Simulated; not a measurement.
# Simulated STM of Ni monolayer on Ta(110), started ferromagnetic, part 4 of 4

What would an STM show on Ni monolayer on Ta(110), started ferromagnetic at several biases?

Plane-wave DFT, PBE, built-in PAW (the session's first sound run).

So far, absolute magnetization (μB): step 3 (band densities for the images) 1.8e-5.

**5. Varying the input (continued)**

Level of this step: plane-wave DFT, PBE, built-in PAW; Tersoff-Hamann images.

Tip height over the top atom over a1 and a2. Constant current at the density 1.378e-04 e/Å^3, sample bias -0.7 V.

Ten even steps from '0' (2.94 Å) to '9' (3.07 Å):
```
998642000000024689
997532100000123579
987532111111123578
876532122222123567
775432223332223457
655432334443323455
544323345554332344
433223456665432233
222223467776432222
111123578887532111
000123578987532100
000023679997632000
000024689998642000
000024689998642000
000023679997632000
000123578987532100
111123578887532111
222223467776432222
433223456665432233
544323345554332344
655432334443323455
775432223332223457
876532122222123567
987532111111123578
997532100000123579
998642000000024689
998642000000024689
```
Columns: a1 from 0 to 0.944; rows upwards: a2 from 0 to 0.963.

Tip height over the top atom over a1 and a2. Constant current at the density 1.378e-04 e/Å^3, sample bias -0.7 V, tip polarisation 0.4 along the up spin.

Values in Å, 12 rows by 16 columns, each cell a mean:
```
3.07 3.06 3.04 3.01 2.98 2.96 2.95 2.95 2.95 2.95 2.95 2.96 2.99 3.01 3.04 3.06
3.05 3.04 3.02 3.00 2.98 2.97 2.97 2.97 2.97 2.97 2.97 2.97 2.98 3.00 3.03 3.04
3.02 3.02 3.00 2.99 2.98 2.98 2.99 3.00 3.01 3.00 2.99 2.98 2.98 2.99 3.01 3.02
2.99 2.99 2.98 2.98 2.98 3.00 3.02 3.03 3.04 3.03 3.01 3.00 2.98 2.98 2.98 2.99
2.96 2.96 2.96 2.97 2.98 3.01 3.04 3.05 3.06 3.05 3.03 3.01 2.98 2.97 2.96 2.96
2.95 2.95 2.95 2.96 2.99 3.01 3.04 3.06 3.07 3.06 3.04 3.01 2.98 2.96 2.95 2.95
2.95 2.95 2.95 2.96 2.98 3.01 3.04 3.06 3.07 3.06 3.04 3.01 2.98 2.96 2.95 2.95
2.97 2.97 2.97 2.97 2.98 3.00 3.03 3.05 3.05 3.04 3.03 3.00 2.98 2.97 2.97 2.97
3.01 3.00 2.99 2.98 2.98 2.99 3.01 3.02 3.02 3.02 3.00 2.99 2.98 2.98 2.99 3.00
3.04 3.03 3.01 3.00 2.98 2.98 2.98 2.99 2.99 2.99 2.98 2.98 2.98 3.00 3.02 3.03
3.06 3.05 3.03 3.01 2.98 2.97 2.96 2.96 2.96 2.96 2.96 2.97 2.98 3.01 3.03 3.05
3.07 3.06 3.04 3.01 2.98 2.96 2.95 2.95 2.95 2.95 2.95 2.96 2.99 3.01 3.04 3.06
```
Columns: a1 from 0 to 0.944; rows upwards: a2 from 0 to 0.963.

Tip height over the top atom over a1 and a2. Constant current at the density 4.843e-04 e/Å^3, sample bias +0.7 V.

Ten even steps from '0' (2.973 Å) to '9' (3.026 Å):
```
998753210001235789
998754210001245789
887654321112345678
877654322222345677
766554333333345566
665554444444445556
554444555555544445
333445566666554433
223345667776654332
122345678887654322
011245689998654211
001235789998753210
001235789998753210
001235789998753210
001235789998753210
011245689998654211
122345678887654322
223345667776654332
333445566666554433
554444555555544445
665554444444445556
766554333333345566
877654322222345677
887654321112345678
998754210001245789
998753210001235789
998753210001235789
```
Columns: a1 from 0 to 0.944; rows upwards: a2 from 0 to 0.963.

Tip height over the top atom over a1 and a2. Constant current at the density 4.843e-04 e/Å^3, sample bias +0.7 V, tip polarisation 0.4 along the up spin.

Values in Å, 12 rows by 16 columns, each cell a mean:
```
3.023 3.021 3.016 3.008 2.998 2.989 2.983 2.978 2.976 2.978 2.983 2.990 2.999 3.008 3.016 3.022
3.016 3.015 3.010 3.004 2.998 2.993 2.988 2.986 2.985 2.986 2.989 2.993 2.999 3.005 3.011 3.015
3.005 3.004 3.003 3.001 2.999 2.998 2.997 2.997 2.998 2.997 2.997 2.998 2.999 3.001 3.003 3.004
2.992 2.992 2.994 2.996 2.999 3.003 3.007 3.009 3.010 3.009 3.006 3.002 2.998 2.996 2.993 2.992
2.980 2.982 2.986 2.992 2.999 3.007 3.014 3.019 3.020 3.019 3.013 3.006 2.999 2.991 2.985 2.981
2.974 2.977 2.982 2.990 2.999 3.009 3.017 3.023 3.025 3.023 3.016 3.008 2.998 2.989 2.981 2.976
2.976 2.978 2.983 2.990 2.999 3.008 3.016 3.022 3.024 3.021 3.015 3.007 2.998 2.990 2.983 2.978
2.985 2.986 2.989 2.993 2.999 3.005 3.011 3.015 3.017 3.015 3.011 3.005 2.998 2.993 2.988 2.985
2.998 2.998 2.998 2.998 2.999 3.000 3.002 3.004 3.005 3.004 3.002 3.000 2.998 2.998 2.997 2.998
3.010 3.009 3.006 3.003 2.999 2.995 2.993 2.992 2.992 2.992 2.993 2.996 2.999 3.003 3.007 3.009
3.020 3.018 3.013 3.006 2.998 2.991 2.985 2.981 2.980 2.982 2.986 2.992 2.999 3.007 3.014 3.019
3.025 3.023 3.016 3.008 2.998 2.989 2.981 2.976 2.974 2.977 2.982 2.990 2.999 3.009 3.017 3.023
```
Columns: a1 from 0 to 0.944; rows upwards: a2 from 0 to 0.963.

| quantity | this run | earlier run | difference |
| --- | --- | --- | --- |
| work function, upper face (eV) | 4.062 | 4.063 | -8.8e-4 |
| work function, lower face (eV) | 4.785 | 4.785 | -3.5e-5 |
| dipole along the normal (e·Å) | 0.06192 | 0.06185 | 7.0e-5 |
| decay constant at -0.7 V (Å⁻¹) | 1.191 | 1.191 | 3.8e-4 |
| corrugation at -0.7 V, setpoint from 3 Å (Å) | 0.1300 | 0.1295 | 4.6e-4 |
| corrugation at -0.7 V, setpoint from 3 Å, polarised tip (Å) | 0.1300 | 0.1295 | 4.6e-4 |
| decay constant at +0.7 V (Å⁻¹) | 1.012 | 1.011 | 4.4e-4 |
| corrugation at +0.7 V, setpoint from 3 Å (Å) | 0.05255 | 0.05178 | 7.7e-4 |

Nothing in the table moves by 0.01 in its unit (for the dipole 0.5 % and 5e-5 e·Å). The run took 33 SCF cycles against 16.

**6. Summary of results**

```json
{
 "work function": "4.06 eV",
 "filled states, sample bias -0.2 V, setpoint the mean density at 3 Å": "corrugation 0.097 Å, highest over Ni",
 "filled states, sample bias -0.2 V, setpoint the mean density at 4.5 Å": "corrugation 0.019 Å, highest over Ni",
 "filled states, sample bias -0.7 V, setpoint the mean density at 3 Å": "corrugation 0.13 Å, highest over Ni",
 "filled states, sample bias -0.7 V, setpoint the mean density at 4.5 Å": "corrugation 0.027 Å, highest over Ni",
 "filled states, sample bias -1.5 V, setpoint the mean density at 3 Å": "corrugation 0.088 Å, highest over Ni",
 "filled states, sample bias -1.5 V, setpoint the mean density at 4.5 Å": "corrugation 0.013 Å, highest over Ni",
 "empty states, sample bias +0.2 V, setpoint the mean density at 3 Å": "corrugation 0.057 Å, highest over Ni",
 "empty states, sample bias +0.2 V, setpoint the mean density at 4.5 Å": "corrugation 0.0077 Å, too flat to name a site",
 "empty states, sample bias +0.7 V, setpoint the mean density at 3 Å": "corrugation 0.052 Å, highest over Ni",
 "empty states, sample bias +0.7 V, setpoint the mean density at 4.5 Å": "corrugation 0.0081 Å, too flat to name a site",
 "empty states, sample bias +1.5 V, setpoint the mean density at 3 Å": "corrugation 0.049 Å, highest over Ni",
 "empty states, sample bias +1.5 V, setpoint the mean density at 4.5 Å": "corrugation 0.0073 Å, too flat to name a site"
}
```

What this shows: The bright spots lie over Ni in the filled states and over Ni in the empty states, with corrugations from 0.0073 to 0.13 Å. Between 3 and 5 Å the density falls as exp(−2κz) with κ from 0.99 to 1.19 Å⁻¹, so the current drops by a factor of 7.2 to 11 per ångström. The Tersoff-Hamann model takes an s-wave tip and leaves out forces between tip and sample. The in-plane cell was held at the value typed in, not relaxed. The magnetic order is the one reached from the typed start; other orders were not compared. Spin-orbit coupling is left out, which matters for the bands of elements this heavy.

Wall times in the study that this comes from, which may hold more runs than are used here (PBE, spin-polarised, Ta4Ni, 10 atoms), all on 4 threads of AMD EPYC 9B45 (Zen 5), shared host:

| run | k-mesh | cutoff | wall time |
| --- | --- | --- | --- |
| relaxation of atoms | 6×8×1 | 420 eV | 59 s |
| SCF and DOS | 14×18×1 | 420 eV | 1.7 min |
| SCF (altered settings) | 3×5×1 | 420 eV | 8.2 s |
| SCF (altered settings) | 14×18×1 | 550 eV | 3.7 min |

[Logs are printed without paths, hosts, clocks, repeated set-up lines and the standing remarks that a program may print on its own settings, such as how far it seeks lower states.]

[Hosts, paths, dates, database ids (printed as entryN), source tags and the programs' standing remarks are cut or masked in the printed files.]
